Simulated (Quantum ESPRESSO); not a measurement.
## BaPbO3 (Pm-3m): zone-centre phonons

Aim: the zone-centre modes of BaPbO3 (Pm-3m).

Calculated with Quantum ESPRESSO 7.5; DFT LDA, scalar-relativistic, plane waves, PseudoDojo norm-conserving pseudopotentials.

The structure was built from a prototype and need not be the compound's stable phase.

### Step 1. Starting point

Symmetry: Pm-3m, No. 221, cubic system. The conventional cell has a = 4.263 Å, b = 4.263 Å, c = 4.263 Å, α = 90.00°, β = 90.00°, γ = 90.00°. Nearest to Ba lie 12 O at 3.01 Å. Nearest to Pb lie 6 O at 2.13 Å. Nearest to O lie 2 Pb at 2.13 Å and 4 Ba at 3.01 Å. Farther neighbours and most contacts between anions are not listed.

Structure file:

```
CELL_PARAMETERS angstrom
4.26300 0.00000 0.00000
0.00000 4.26300 0.00000
0.00000 0.00000 4.26300
ATOMIC_POSITIONS crystal
Ba 0.00000 0.00000 0.00000
Pb 0.50000 0.50000 0.50000
O 0.50000 0.50000 0.00000
O 0.50000 0.00000 0.50000
O 0.00000 0.50000 0.50000
```

### Step 2. A first look

Before anything dear is run, a loose run with smearing shows whether this is a metal and how far the cell is from rest.

Contents of probe.in:

```
&CONTROL
  calculation = 'scf'
  prefix      = 'x'
  outdir      = './tmp'
  pseudo_dir  = './pseudo'
  tprnfor     = .true.
  tstress     = .true.
  verbosity   = 'high'
/
&SYSTEM
  ibrav       = 1
  celldm(1)   = 8.05590247
  nat         = 5
  ntyp        = 3
  ecutwfc     = 84.0
  occupations = 'smearing'
  smearing    = 'gaussian'
  degauss     = 0.01
/
&ELECTRONS
  conv_thr         = 1.0d-07
  mixing_beta      = 0.7
  electron_maxstep = 100
/
ATOMIC_SPECIES
 Ba    137.3270  Ba.upf
 Pb    207.2000  Pb.upf
 O      15.9990  O.upf
ATOMIC_POSITIONS crystal
 Ba     0.000000000   0.000000000   0.000000000
 Pb     0.500000000   0.500000000   0.500000000
 O      0.500000000   0.500000000   0.000000000
 O      0.500000000   0.000000000   0.500000000
 O      0.000000000   0.500000000   0.500000000
K_POINTS automatic
 4 4 4 0 0 0
```

Started as:

```console
OMP_NUM_THREADS=1 mpirun -n 4 pw.x -nk 4 -in probe.in > probe.out
```

Log:

```text
[banners, grids, parts of the stress and lines that vanish by symmetry left out]
Program PWSCF v.7.5
     bravais-lattice index     =            1
     lattice parameter (alat)  =       8.0559  a.u.
[...]
kinetic-energy cutoff     =      84.0000  Ry
     charge density cutoff     =     336.0000  Ry
     scf convergence threshold =      1.0E-07
[...]
Exchange-correlation= SLA  PW   NOGX NOGC
                           (   1   4   0   0   0   0   0)
[...]
48 Sym. Ops., with inversion, found
[...]
(     0          1          0      )
                  (     0          0          1      )
[...]
(  0.0000000  1.0000000  0.0000000 )
                  (  0.0000000  0.0000000  1.0000000 )
[...]
(     0         -1          0      )
                  (     0          0          1      )
[...]
( -1.0000000  0.0000000  0.0000000 )
                  (  0.0000000  1.0000000  0.0000000 )
[...]
number of k points=    10  Gaussian smearing, width (Ry)=  0.0100
[...]
End of self-consistent calculation
[...]
the Fermi energy is     9.3771 ev
!    total energy              =    -296.06335528 Ry
[...]
convergence has been achieved in  10 iterations
[...]
atom    1 type  1   force =     0.00000000    0.00000000    0.00000000
     atom    2 type  2   force =     0.00000000    0.00000000    0.00000000
     atom    3 type  3   force =     0.00000000    0.00000000    0.00000000
     atom    4 type  3   force =     0.00000000    0.00000000    0.00000000
     atom    5 type  3   force =     0.00000000    0.00000000    0.00000000
[...]
Total force =     0.000000     Total SCF correction =     0.000000
[...]
total   stress  (Ry/bohr**3)                   (kbar)     P=      -16.32
[...]
XML data file, charge density, pseudopotentials, collected wavefunctions

   JOB DONE.
```

Elapsed: 9.7 s, on 4 MPI ranks of Arm Neoverse V1, shared host.

Read from the output:

* volume per atom: 15.49 Å³
* pressure: -1.632 GPa
* gap on the k-mesh: 0 eV

No gap opens on this mesh, so smearing is kept; the start stands at -1.6 GPa.

### Step 3. Relaxing the cell and atoms

The relaxation runs at a cutoff a fifth above that of the response, since stress converges more slowly with the basis than frequencies do. Forces and stress are brought to rest with tight thresholds.

Contents of relax.in:

```
&CONTROL
  calculation   = 'vc-relax'
  prefix        = 'x'
  outdir        = './tmp'
  pseudo_dir    = './pseudo'
  tprnfor       = .true.
  tstress       = .true.
  forc_conv_thr = 2.0d-05
  etot_conv_thr = 1.0d-07
  nstep         = 40
/
&SYSTEM
  ibrav       = 1
  celldm(1)   = 8.05590247
  nat         = 5
  ntyp        = 3
  ecutwfc     = 101
  occupations = 'smearing'
  smearing    = 'mv'
  degauss     = 0.02
/
&ELECTRONS
  conv_thr         = 1.0d-11
  mixing_beta      = 0.7
  electron_maxstep = 100
/
&IONS
/
&CELL
  press_conv_thr = 0.2
/
ATOMIC_SPECIES
 Ba    137.3270  Ba.upf
 Pb    207.2000  Pb.upf
 O      15.9990  O.upf
ATOMIC_POSITIONS crystal
 Ba     0.000000000   0.000000000   0.000000000
 Pb     0.500000000   0.500000000   0.500000000
 O      0.500000000   0.500000000   0.000000000
 O      0.500000000   0.000000000   0.500000000
 O      0.000000000   0.500000000   0.500000000
K_POINTS automatic
 6 6 6 0 0 0
```

Started as:

```console
OMP_NUM_THREADS=1 mpirun -n 4 pw.x -nk 4 -in relax.in > relax.out
```

Log:

```text
[banners, grids, parts of the stress and lines that vanish by symmetry left out]
[banner, memory and clock lines left out]
Program PWSCF v.7.5

[...]
kinetic-energy cutoff     =     101.0000  Ry
     charge density cutoff     =     404.0000  Ry
     scf convergence threshold =      1.0E-11
[...]
energy convergence thresh.=      1.0E-07
     force convergence thresh. =      2.0E-05
     press convergence thresh. =      2.0E-01
     Exchange-correlation= SLA  PW   NOGX NOGC
                           (   1   4   0   0   0   0   0)
[...]
48 Sym. Ops., with inversion, found
[...]
number of k points=    20  Marzari-Vanderbilt smearing, width (Ry)=  0.0200
[...]
End of self-consistent calculation
[...]
the Fermi energy is     9.2579 ev
!    total energy              =    -296.05964994 Ry
[...]
convergence has been achieved in  14 iterations
[...]
atom    1 type  1   force =     0.00000000    0.00000000    0.00000000
     atom    2 type  2   force =     0.00000000    0.00000000    0.00000000
     atom    3 type  3   force =     0.00000000    0.00000000    0.00000000
     atom    4 type  3   force =     0.00000000    0.00000000    0.00000000
     atom    5 type  3   force =     0.00000000    0.00000000    0.00000000
     Total force =     0.000000     Total SCF correction =     0.000000
[...]
total   stress  (Ry/bohr**3)                   (kbar)     P=      -19.55
[...]
number of bfgs steps    =   0
[...]
CELL_PARAMETERS (alat=  8.05590247)
[...]
ATOMIC_POSITIONS (crystal)
Ba               0.0000000000        0.0000000000        0.0000000000
Pb               0.5000000000        0.5000000000        0.5000000000
O                0.5000000000        0.5000000000        0.0000000000
O                0.5000000000        0.0000000000        0.5000000000
[...]
New effective cutoffs (rho, wfc):  406.62  101.67
[...]
End of self-consistent calculation
[...]
the Fermi energy is     9.4069 ev
!    total energy              =    -296.06013943 Ry
[...]
convergence has been achieved in   7 iterations
[...]
atom    1 type  1   force =     0.00000000    0.00000000    0.00000000
     atom    2 type  2   force =     0.00000000    0.00000000    0.00000000
     atom    3 type  3   force =     0.00000000    0.00000000    0.00000000
     atom    4 type  3   force =     0.00000000    0.00000000    0.00000000
     atom    5 type  3   force =     0.00000000    0.00000000    0.00000000
     Total force =     0.000000     Total SCF correction =     0.000000
[...]
total   stress  (Ry/bohr**3)                   (kbar)     P=       -8.05
[...]
number of bfgs steps    =   1
[...]
CELL_PARAMETERS (alat=  8.05590247)
[...]
ATOMIC_POSITIONS (crystal)
[...]
New effective cutoffs (rho, wfc):  408.51  102.14
[...]
End of self-consistent calculation
[...]
the Fermi energy is     9.5116 ev
!    total energy              =    -296.06023440 Ry
[...]
convergence has been achieved in   8 iterations
[...]
atom    1 type  1   force =     0.00000000    0.00000000    0.00000000
     atom    2 type  2   force =     0.00000000    0.00000000    0.00000000
     atom    3 type  3   force =     0.00000000    0.00000000    0.00000000
     atom    4 type  3   force =     0.00000000    0.00000000    0.00000000
[...]
Total force =     0.000000     Total SCF correction =     0.000000
[...]
total   stress  (Ry/bohr**3)                   (kbar)     P=        0.31
[...]
number of bfgs steps    =   2
[...]
CELL_PARAMETERS (alat=  8.05590247)
[...]
ATOMIC_POSITIONS (crystal)
[...]
New effective cutoffs (rho, wfc):  408.44  102.13
[...]
End of self-consistent calculation
[...]
the Fermi energy is     9.5078 ev
!    total energy              =    -296.06023453 Ry
[...]
convergence has been achieved in   6 iterations
[...]
Total force =     0.000000     Total SCF correction =     0.000000
[...]
total   stress  (Ry/bohr**3)                   (kbar)     P=       -0.00
[...]
number of bfgs steps    =   3
[...]
small trust_radius: resetting bfgs history
[...]
CELL_PARAMETERS (alat=  8.05590247)
[...]
ATOMIC_POSITIONS (crystal)
[...]
New effective cutoffs (rho, wfc):  408.44  102.13
[...]
End of self-consistent calculation
[...]
the Fermi energy is     9.5078 ev
!    total energy              =    -296.06023453 Ry
[...]
convergence has been achieved in   3 iterations
[...]
atom    3 type  3   force =     0.00000000    0.00000000    0.00000000
     atom    4 type  3   force =     0.00000000    0.00000000    0.00000000
     atom    5 type  3   force =     0.00000000    0.00000000    0.00000000
     Total force =     0.000000     Total SCF correction =     0.000000
[...]
total   stress  (Ry/bohr**3)                   (kbar)     P=       -0.00
[...]
bfgs converged in   5 scf cycles and   4 bfgs steps
[...]
End of BFGS Geometry Optimization
     Final enthalpy           =    -296.0602345332 Ry
     File ./tmp/x.bfgs deleted, as requested
[...]
CELL_PARAMETERS (alat=  8.05590247)
[...]
ATOMIC_POSITIONS (crystal)
[...]
O                0.5000000000        0.0000000000        0.5000000000
O                0.0000000000        0.5000000000        0.5000000000
[...]
Final scf calculation at the relaxed structure.
[...]
kinetic-energy cutoff     =     101.0000  Ry
     charge density cutoff     =     404.0000  Ry
     scf convergence threshold =      1.0E-13
[...]
press convergence thresh. =      2.0E-01
     Exchange-correlation= SLA  PW   NOGX NOGC
                           (   1   4   0   0   0   0   0)
[...]
48 Sym. Ops., with inversion, found
[...]
number of k points=    20  Marzari-Vanderbilt smearing, width (Ry)=  0.0200
[...]
c_bands:  1 eigenvalues not converged
     c_bands:  1 eigenvalues not converged
[...]
End of self-consistent calculation
[...]
the Fermi energy is     9.5078 ev
!    total energy              =    -296.06023291 Ry
[...]
convergence has been achieved in  14 iterations
[...]
atom    1 type  1   force =     0.00000000    0.00000000    0.00000000
     atom    2 type  2   force =     0.00000000    0.00000000    0.00000000
     atom    3 type  3   force =     0.00000000    0.00000000    0.00000000
     atom    4 type  3   force =     0.00000000    0.00000000    0.00000000
     atom    5 type  3   force =     0.00000000    0.00000000    0.00000000
     Total force =     0.000000     Total SCF correction =     0.000000
[...]
total   stress  (Ry/bohr**3)                   (kbar)     P=       -0.00
[...]
XML data file, charge density, pseudopotentials, collected wavefunctions
```

The job ended after 2.2 min (4 MPI ranks; 8.7 min of CPU time).

Relaxation path:

```csv
step,energy less that of the first step (eV),largest force (eV/Å),pressure (GPa),volume (Å³)
1,0.0000,0.0000,-1.96,77.47
2,-0.0067,0.0000,-0.81,76.70
3,-0.0080,0.0000,0.03,76.17
4,-0.0080,0.0000,0.00,76.19
5,-0.0080,0.0000,0.00,76.19
6,-0.0079,0.0000,0.00,76.19
```

```csv
"conventional cell, symmetrised",before,after,change
a (Å),4.263,4.239,-0.6 %
b (Å),4.263,4.239,-0.6 %
c (Å),4.263,4.239,-0.6 %
volume (Å³/atom),15.49,15.24,-1.7 %
```

Final coordinates:

```
Ba Pb O
1.0
     4.23938    0.00000    0.00000
     0.00000    4.23938    0.00000
     0.00000    0.00000    4.23938
Ba Pb O
1 1 3
Direct
  0.00000 0.00000 0.00000
  0.50000 0.50000 0.50000
  0.50000 0.50000 0.00000
  0.50000 0.00000 0.50000
  0.00000 0.50000 0.50000
```

The last row of the table of steps is pw.x's closing run on a basis chosen anew for the final cell, so its energy can jump.

This step gave:

```
volume per atom : 15.24 Å³
pressure        : 0 GPa
```

The volume changes by -1.7 % from the cell with which this run began.

### Step 4. Ground state

The response is built on this ground state, so it is converged far tighter than an energy would need. Smearing stays on, as the first look found no gap above 0.3 eV.

Contents of scf.in:

```
&CONTROL
  calculation = 'scf'
  prefix      = 'x'
  outdir      = './tmp'
  pseudo_dir  = './pseudo'
  tprnfor     = .true.
  tstress     = .true.
/
&SYSTEM
  ibrav       = 1
  celldm(1)   = 8.01126848
  nat         = 5
  ntyp        = 3
  ecutwfc     = 84.0
  occupations = 'smearing'
  smearing    = 'mv'
  degauss     = 0.02
/
&ELECTRONS
  conv_thr         = 1.0d-12
  mixing_beta      = 0.7
  electron_maxstep = 100
/
ATOMIC_SPECIES
 Ba    137.3270  Ba.upf
 Pb    207.2000  Pb.upf
 O      15.9990  O.upf
ATOMIC_POSITIONS crystal
 Ba     0.000000000   0.000000000   0.000000000
 Pb     0.500000000   0.500000000   0.500000000
 O      0.500000000   0.500000000   0.000000000
 O      0.500000000   0.000000000   0.500000000
 O      0.000000000   0.500000000   0.500000000
K_POINTS automatic
 6 6 6 0 0 0
```

Started as:

```console
OMP_NUM_THREADS=1 mpirun -n 4 pw.x -nk 4 -in scf.in > scf.out
```

Log:

```text
[banners, grids, parts of the stress and lines that vanish by symmetry left out]
[banner, memory and clock lines left out]
Program PWSCF v.7.5

[...]
kinetic-energy cutoff     =      84.0000  Ry
     charge density cutoff     =     336.0000  Ry
     scf convergence threshold =      1.0E-12
[...]
Exchange-correlation= SLA  PW   NOGX NOGC
                           (   1   4   0   0   0   0   0)
[...]
48 Sym. Ops., with inversion, found
[...]
number of k points=    20  Marzari-Vanderbilt smearing, width (Ry)=  0.0200
[...]
End of self-consistent calculation
[...]
the Fermi energy is     9.5078 ev
!    total energy              =    -296.06017652 Ry
[...]
convergence has been achieved in  15 iterations
[...]
atom    1 type  1   force =     0.00000000    0.00000000    0.00000000
     atom    2 type  2   force =     0.00000000    0.00000000    0.00000000
     atom    3 type  3   force =     0.00000000    0.00000000    0.00000000
     atom    4 type  3   force =     0.00000000    0.00000000    0.00000000
     atom    5 type  3   force =     0.00000000    0.00000000    0.00000000
     Total force =     0.000000     Total SCF correction =     0.000000
[...]
total   stress  (Ry/bohr**3)                   (kbar)     P=       -0.30
[...]
XML data file, charge density, pseudopotentials, collected wavefunctions
```

Elapsed: 21 s, on 4 MPI ranks.

This step gave:

| Property | Result |
| --- | --- |
| pressure | -0.03 GPa |

The cell stands at -0.03 GPa, close enough for phonons.

[end of part 1 of 2]

[Host names and launcher messages were left out of these logs when they were recorded.]

[Logs are printed without paths, hosts, clocks, repeated set-up lines and the standing remarks that a program may print on its own settings, such as how far it seeks lower states.]

[Hosts, paths, dates, database ids (printed as entryN), source tags and the programs' standing remarks are cut or masked in the printed files.]
